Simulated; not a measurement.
# Bare NaCl nanocube (64 atoms): cheaper and dearer calculations compared, part 3 of 3

One fixed geometry of bare NaCl nanocube (64 atoms) is solved on a ladder of settings. A setting counts as converged where the r.m.s. difference of forces stays under 1 % of the r.m.s. force.

Kohn-Sham DFT, PBE, PAW (set soft_2), plane waves.

The cell: 32 Cl and 32 Na. Beside vacuum, support functions can miss their usual error bounds without a warning.

So far. Step 9 (Spin polarised): Forces differ from the reference by 0.027 meV/Å r.m.s., 0.018 % of their size. It took 3.1 min and 9 cycles; the reference's time can't be set against it, since the two runs asked for unlike analyses. The run ended on the unpolarised solution; from a start without moments that doesn't show that none is preferred. Step 10 (Functional BLYP): Forces differ from the reference by 31 meV/Å r.m.s., 21 % of their size; the gap by -0.083 eV.

## Step 11: What each setting buys

Each row is set against the plane-wave reference (Kohn-Sham DFT, PBE, PAW (set soft_2), plane waves; r.m.s. force component 0.148 eV/Å). Energies are set beside the reference only for runs with its functional, potentials and electron count. Times are for 8 threads of Intel Xeon Platinum 8259CL at 2.50GHz (Skylake/Cascade Lake), shared host. The reference's time includes grids, which some other runs skip.

```
                     run  Δ force, r.m.s. (meV/Å)  share of r.m.s. force (%)  Δ energy (meV/atom)  Δ gap (eV)  cycles     time  host memory (GiB)
               reference                        -                          -                    -           -       7     49 s                5.7
         functional RPBE                     65.6                       44.2                    -     -0.0042       7     47 s                5.7
           cutoff 500 eV                    0.065                     0.0435               -0.278      2.0e-4       7     50 s                7.0
           dispersion D4                     21.4                       14.4                    -           0       7     40 s                5.7
   support functions low                    0.304                      0.205               -0.420      5.0e-4      10  2.3 min                6.7
           cutoff 200 eV                     14.0                       9.44                 1637     -0.0453       9     19 s                2.2
support functions medium                    0.299                      0.202               -0.420      5.0e-4      11  2.8 min                7.0
        spin polarised §                    0.027                     0.0185                    0           0       9  3.1 min                9.1
         functional BLYP                     31.4                       21.2                    -     -0.0828       7     36 s                5.7
```

§ No starting moments were typed, so this run doesn't test for magnetism.

## Step 12: What the reference run shows

With the settings judged, the reference run is read for its physics.

Neighbours are counted within 3.33 Å (Cl-Na).

Length of the force by element and coordination:

```csv
element,coordination,atoms,mean length of the force (eV/Å),spread,least,most
Cl,all,32,0.226,0.073,0.0981,0.383
Cl,3,4,0.383,0,0.383,0.383
Cl,4,12,0.236,0,0.236,0.236
Cl,5,12,0.205,0,0.205,0.205
Cl,6,4,0.0981,0,0.0981,0.0981
Na,all,32,0.270,0.0566,0.130,0.307
Na,3,4,0.130,0,0.130,0.130
Na,4,12,0.289,0,0.289,0.289
Na,5,12,0.307,0,0.307,0.307
Na,6,4,0.239,0,0.239,0.239
```

Löwdin charges by element and coordination (they lack the spilled electrons, 0.021 e an atom on average):

```
element  coordination  atoms  mean charge (e)  spread   least    most
     Cl           all     32           -0.701  0.0169  -0.728  -0.671
     Cl             3      4           -0.728       0  -0.728  -0.728
     Cl             4     12           -0.712       0  -0.712  -0.712
     Cl             5     12           -0.692       0  -0.692  -0.692
     Cl             6      4           -0.671       0  -0.671  -0.671
     Na           all     32            0.743  0.0313   0.692   0.802
     Na             3      4            0.802       0   0.802   0.802
     Na             4     12            0.759       0   0.759   0.759
     Na             5     12            0.725       0   0.725   0.725
     Na             6      4            0.692       0   0.692   0.692
```

Density of states as counts of states in windows of 1 eV (from the Fermi level), total and the larger projections:

```
from (eV)  to (eV)  total  Cl p  Na s
      -10       -3    0.0   0.0   0.0
       -3       -2   25.0  22.9   1.8
       -2       -1   93.9  90.2   2.8
       -1        0   71.3  70.1   0.6
        0        1    1.8   1.7   0.0
        1        4    0.0   0.0   0.0
        4        5    7.9   0.3   6.2
```

The curve was stored every 0.10 eV, coarse against its broadening of 0.08 eV, so these counts are rough.

With fixed occupations the program's Fermi level is the highest filled level; weight inside the gap is the broadening of levels at its edges.

Between -26 and -10 eV lie 256 more states.

The stored curve holds about 448 of the 512 electrons; the rest, give or take the few that broadening carries across the Fermi level, lie in deeper levels below its range.

The levels nearest the highest filled one (over half full), pooled over k-points and spins:

```
level less the highest filled one (eV)  occupation
                               -0.0789           2
                               -0.0789           2
                               -0.0493           2
                                     0           2
                                     0           2
                                     0           2
                                  4.51           0
                                  4.92           0
                                  4.92           0
                                  4.92           0
                                  5.43           0
                                  5.46           0
```

Electrostatic potential energy in the ac plane at fractional y = 0.424, with atoms of Na and Cl within 0.2 Å of it. With pseudopotentials it is smooth inside the atoms' cores, unlike the true potential.

Ten even steps from '0' (-49 eV) to '9' (2 eV), each cell a mean:
```
99999999999999999999999999999999999999999999
99999999999999999999999999999999999999999999
99999999999999999999999999999999999999999999
99999999999999999999999999999999999999999999
99999999999999999999999999999999999999999999
99999999997446999867899842489987789999999999
99999999994003898400589610179840068999999999
99999999998768999856899987899975589999999999
99999999999999999988999998999999899999999999
99999999998424898511589842489984137999999999
99999999998313898401489841389972016999999999
99999999999888999988999988899998889999999999
99999999998668999877899976799987789999999999
99999999982004998500689610069850058999999999
99999999996447999745799853589975579999999999
99999999999999999999999998999999999999999999
99999999998524899855899853589985469999999999
99999999998412798300389830279960017999999999
99999999999888999755799988899997679999999999
99999999999999999999999999999999999999999999
99999999999999999999999999999999999999999999
99999999999999999999999999999999999999999999
99999999999999999999999999999999999999999999
99999999999999999999999999999999999999999999
```
Columns run along a (18.5 Å; values clipped at the 3rd and 97th percentile), rows up along c (18.5 Å). Atoms in or near the plane, at fractional coordinates: Na at (0.28, 0.28), Cl at (0.26, 0.43), Na at (0.28, 0.58), Cl at (0.27, 0.73), Na at (0.58, 0.28), Cl at (0.43, 0.26), Na at (0.42, 0.42), Cl at (0.57, 0.43), Na at (0.58, 0.58), Cl at (0.43, 0.57), Na at (0.42, 0.72), Cl at (0.57, 0.74), Cl at (0.73, 0.27), Na at (0.72, 0.42) and more.

Valence density in the ac plane at fractional y = 0.424, with atoms of Na and Cl within 0.2 Å of it. It is the smooth field of the valence electrons, not physical close to the nuclei.

Values in units of 1e0 e/Å³, 13 rows by 16 columns, each cell a mean:
```
0.0 0.0 0.0 0.0 0.0 0.0 0.0 0.0 0.0 0.0 0.0 0.0 0.0 0.0 0.0 0.0
0.0 0.0 0.0 0.0 0.0 0.0 0.0 0.0 0.0 0.0 0.0 0.0 0.0 0.0 0.0 0.0
0.0 0.0 0.0 0.1 0.3 0.1 0.0 0.0 0.2 0.4 0.0 0.0 0.0 0.0 0.0 0.0
0.0 0.0 0.0 0.5 1.4 0.3 4.4 2.0 0.7 1.2 0.2 6.0 0.3 0.0 0.0 0.0
0.0 0.0 0.0 0.1 0.3 0.1 0.3 0.2 0.1 0.2 0.1 0.4 0.2 0.0 0.0 0.0
0.0 0.0 0.0 0.1 6.1 0.3 1.1 1.0 0.8 5.6 0.1 1.2 0.9 0.0 0.0 0.0
0.0 0.0 0.0 0.2 0.4 0.1 0.2 0.2 0.2 0.4 0.1 0.3 0.1 0.0 0.0 0.0
0.0 0.0 0.0 0.7 1.3 0.2 4.4 2.0 0.7 1.3 0.2 5.9 0.4 0.0 0.0 0.0
0.0 0.0 0.0 0.1 0.7 0.1 0.2 0.2 0.1 0.5 0.1 0.3 0.2 0.0 0.0 0.0
0.0 0.0 0.0 0.1 5.5 0.3 1.1 1.0 0.8 5.3 0.2 1.2 0.8 0.0 0.0 0.0
0.0 0.0 0.0 0.0 0.0 0.0 0.2 0.1 0.0 0.0 0.0 0.1 0.1 0.0 0.0 0.0
0.0 0.0 0.0 0.0 0.0 0.0 0.0 0.0 0.0 0.0 0.0 0.0 0.0 0.0 0.0 0.0
0.0 0.0 0.0 0.0 0.0 0.0 0.0 0.0 0.0 0.0 0.0 0.0 0.0 0.0 0.0 0.0
```
Columns run along a (18.5 Å), rows up along c (18.5 Å). Atoms in or near the plane, at fractional coordinates: Na at (0.28, 0.28), Cl at (0.26, 0.43), Na at (0.28, 0.58), Cl at (0.27, 0.73), Na at (0.58, 0.28), Cl at (0.43, 0.26), Na at (0.42, 0.42), Cl at (0.57, 0.43), Na at (0.58, 0.58), Cl at (0.43, 0.57), Na at (0.42, 0.72), Cl at (0.57, 0.74), Cl at (0.73, 0.27), Na at (0.72, 0.42) and more.

Mean Löwdin charges: Cl -0.70, Na +0.74 e. The largest share in the top eV of filled states is Cl p (99 % of the projected weight), and in the lowest eV of empty states Na s (85 % of the projected weight).

## Step 13: Structure statistics

These statistics describe the geometry on which the runs were made.

Normalised to the volume that the atoms fill. Pair distribution functions g(r), in bins of 0.1 Å:

| r (Å) | total | Cl-Cl | Cl-Na | Na-Na |
| --- | --- | --- | --- | --- |
| 2.55 | 0.00 | 0.00 | 0.00 | 0.00 |
| 2.65 | 0.80 | 0.00 | 1.61 | 0.00 |
| 2.75 | 6.08 | 0.00 | 12.20 | 0.00 |
| 2.85 | 1.39 | 0.00 | 2.78 | 0.00 |
| 2.95 | 0.65 | 0.00 | 1.30 | 0.00 |
| 3.05 | 0.00 | 0.00 | 0.00 | 0.00 |
| 3.15 | 0.00 | 0.00 | 0.00 | 0.00 |
| 3.25 | 0.00 | 0.00 | 0.00 | 0.00 |
| 3.35 | 0.00 | 0.00 | 0.00 | 0.00 |
| 3.45 | 0.00 | 0.00 | 0.00 | 0.00 |
| 3.55 | 0.00 | 0.00 | 0.00 | 0.00 |
| 3.65 | 0.43 | 0.00 | 0.00 | 1.70 |
| 3.75 | 1.03 | 0.81 | 0.00 | 3.31 |
| 3.85 | 2.14 | 0.77 | 0.00 | 7.78 |
| 3.95 | 1.46 | 4.37 | 0.00 | 1.47 |
| 4.05 | 1.06 | 4.22 | 0.00 | 0.00 |
| 4.15 | 0.34 | 1.35 | 0.00 | 0.00 |
| 4.25 | 0.32 | 1.26 | 0.00 | 0.00 |
| 4.35 | 0.00 | 0.00 | 0.00 | 0.00 |
| 4.45 | 0.00 | 0.00 | 0.00 | 0.00 |
| 4.55 | 0.09 | 0.00 | 0.19 | 0.00 |
| 4.65 | 0.26 | 0.00 | 0.53 | 0.00 |
| 4.75 | 0.42 | 0.00 | 0.84 | 0.00 |
| 4.85 | 1.46 | 0.00 | 2.91 | 0.00 |
| 4.95 | 0.00 | 0.00 | 0.00 | 0.00 |
| 5.05 | 0.00 | 0.00 | 0.00 | 0.00 |
| 5.15 | 0.00 | 0.00 | 0.00 | 0.00 |
| 5.25 | 0.00 | 0.00 | 0.00 | 0.00 |
| 5.35 | 0.20 | 0.00 | 0.00 | 0.80 |
| 5.45 | 0.77 | 0.77 | 0.00 | 2.33 |
| 5.55 | 0.37 | 1.48 | 0.00 | 0.00 |
| 5.65 | 0.00 | 0.00 | 0.00 | 0.00 |
| 5.75 | 0.17 | 0.70 | 0.00 | 0.00 |
| 5.85 | 0.00 | 0.00 | 0.00 | 0.00 |
| 5.95 | 0.32 | 0.00 | 0.64 | 0.00 |
| 6.05 | 0.94 | 0.00 | 1.89 | 0.00 |
| 6.15 | 0.91 | 0.00 | 1.82 | 0.00 |
| 6.25 | 0.58 | 0.00 | 1.17 | 0.00 |
| 6.35 | 0.85 | 0.00 | 1.71 | 0.00 |
| 6.45 | 0.00 | 0.00 | 0.00 | 0.00 |
| 6.55 | 0.14 | 0.00 | 0.00 | 0.54 |
| 6.65 | 0.66 | 0.00 | 0.00 | 2.62 |
| 6.75 | 0.51 | 0.50 | 0.00 | 1.52 |
| 6.85 | 0.24 | 0.97 | 0.00 | 0.00 |

Bonds by pair of elements; cutoffs follow the first minimum of g(r), held within bounds set by covalent radii, and pairs that aren't listed don't count as bonded:

| pair A-B | cutoff (Å) | bonds | mean length (Å) | spread (Å) | shortest (Å) | B about A | A about B |
| --- | --- | --- | --- | --- | --- | --- | --- |
| Cl-Na | 3.33 | 144 | 2.77 | 0.08 | 2.70 | 4.5 | 4.5 |

How many atoms have how many bonded neighbours:

| element | mean | 3 | 4 | 5 | 6 |
| --- | --- | --- | --- | --- | --- |
| Cl | 4.5 | 4 | 12 | 12 | 4 |
| Na | 4.5 | 4 | 12 | 12 | 4 |

Bond angles (no mean is given where the spread exceeds 20°):

| angle | count | mean (°) | spread (°) |
| --- | --- | --- | --- |
| Na-Cl-Na | 264 | - | - |
| Cl-Na-Cl | 264 | - | - |

Bond length by coordination (bonds to H left out):

| element | coordination | atoms | mean bond length (Å) |
| --- | --- | --- | --- |
| Cl | 3 | 4 | 2.78 |
| Cl | 4 | 12 | 2.79 |
| Cl | 5 | 12 | 2.78 |
| Cl | 6 | 4 | 2.74 |
| Na | 3 | 4 | 2.70 |
| Na | 4 | 12 | 2.73 |
| Na | 5 | 12 | 2.79 |
| Na | 6 | 4 | 2.87 |

First main peaks of g(r), for some of the pairs, lie near 4.01 Å (Cl-Cl), 2.76 Å (Cl-Na) and 3.81 Å (Na-Na). Counting bonds as in the table, 38 % of Cl atoms have 4 and as many 5 and 38 % of Na atoms have 4 and as many 5 bonded neighbours. Bonds at Na atoms with 3 neighbours average 2.70 Å, against 2.87 Å at those with 6.

Local excerpt of 11 atoms (numbers count through the whole input) about Cl1, which bears the longest force; x, y, z are measured from there.

| atom | x | y | z | distance (Å) | bonds | Löwdin charge (e) | Fx | Fy | Fz (eV/Å) |
| --- | --- | --- | --- | --- | --- | --- | --- | --- | --- |
| Cl1 | 0.00 | 0.00 | 0.00 | 0.00 | 3 | -0.73 | 0.221 | 0.221 | 0.221 |
| Na3 | 0.13 | 0.13 | 2.77 | 2.78 | 4 | 0.76 | -0.147 | -0.147 | -0.200 |
| Na6 | 0.13 | 2.77 | 0.13 | 2.78 | 4 | 0.76 | -0.147 | -0.200 | -0.147 |
| Na17 | 2.77 | 0.13 | 0.13 | 2.78 | 4 | 0.76 | -0.200 | -0.147 | -0.147 |
| Cl7 | -0.21 | 2.81 | 2.81 | 3.98 | 5 | -0.69 | 0.200 | 0.031 | 0.031 |
| Cl22 | 2.81 | -0.21 | 2.81 | 3.98 | 5 | -0.69 | 0.031 | 0.200 | 0.031 |
| Cl28 | 2.81 | 2.81 | -0.21 | 3.98 | 5 | -0.69 | 0.031 | 0.031 | 0.200 |
| Na29 | 2.76 | 2.76 | 2.76 | 4.77 | 6 | 0.69 | -0.138 | -0.138 | -0.138 |
| Cl2 | -0.11 | -0.11 | 5.48 | 5.48 | 4 | -0.71 | 0.138 | 0.138 | 0.133 |
| Cl5 | -0.11 | 5.48 | -0.11 | 5.48 | 4 | -0.71 | 0.138 | 0.133 | 0.138 |
| Cl18 | 5.48 | -0.11 | -0.11 | 5.48 | 4 | -0.71 | 0.133 | 0.138 | 0.138 |

The column of bonds counts only the pairs Cl-Na within 3.33 Å; other neighbours, such as metal atoms beside each other in a compound, aren't counted, and periodic images can show an atom twice.

## Step 14: Summary of results

| Property | Result |
| --- | --- |
| free energy per atom | -1284.6363 eV/atom |
| r.m.s. force component | 0.1483 eV/Å |
| gap (highest filled to lowest empty level) | 4.511 eV |
| wall time of the 9 DFT runs | 12 min |

Tightening the reference moves its forces by 0.043 % with a cutoff of 500 eV, within the tolerance. Of the other numerical variants, support functions medium (0.20 %) and support functions low (0.21 %) stay within 1 % of the reference; cutoff 200 eV (9.4 %) lies over 1 %. Among the changes of functional, dispersion, potentials or spin set against this reference that can be judged, functional RPBE moves the forces most, by 66 meV/Å r.m.s. (44 %). Left aside here: spin polarised (0.027 meV/Å). At 64 atoms the fastest of the runs at a preset level, support functions low, takes roughly 2.8 times the time of plane waves (whose run also made extra analyses, so the like-for-like ratio is larger), in 10 SCF cycles against 7. Differences between support functions and plane waves include what basis error the plane-wave run still has.

The highest filled and lowest empty levels differ by 4.51 eV (at Γ alone); a semilocal functional tends to put such gaps too low. Counting bonds as in the table, 38 % of Cl atoms have 4 and as many 5 and 38 % of Na atoms have 4 and as many 5 bonded neighbours.

Caveats: The geometry was minimised with a classical potential and isn't relaxed at this level: its force components are 0.15 eV/Å r.m.s. The name gives the shape as built, which the classical minimisation can have changed.

[Logs are printed without paths, hosts, clocks, repeated set-up lines and the standing remarks that a program may print on its own settings, such as how far it seeks lower states.]

[Hosts, paths, dates, database ids (printed as entryN), source tags and the programs' standing remarks are cut or masked in the printed files.]
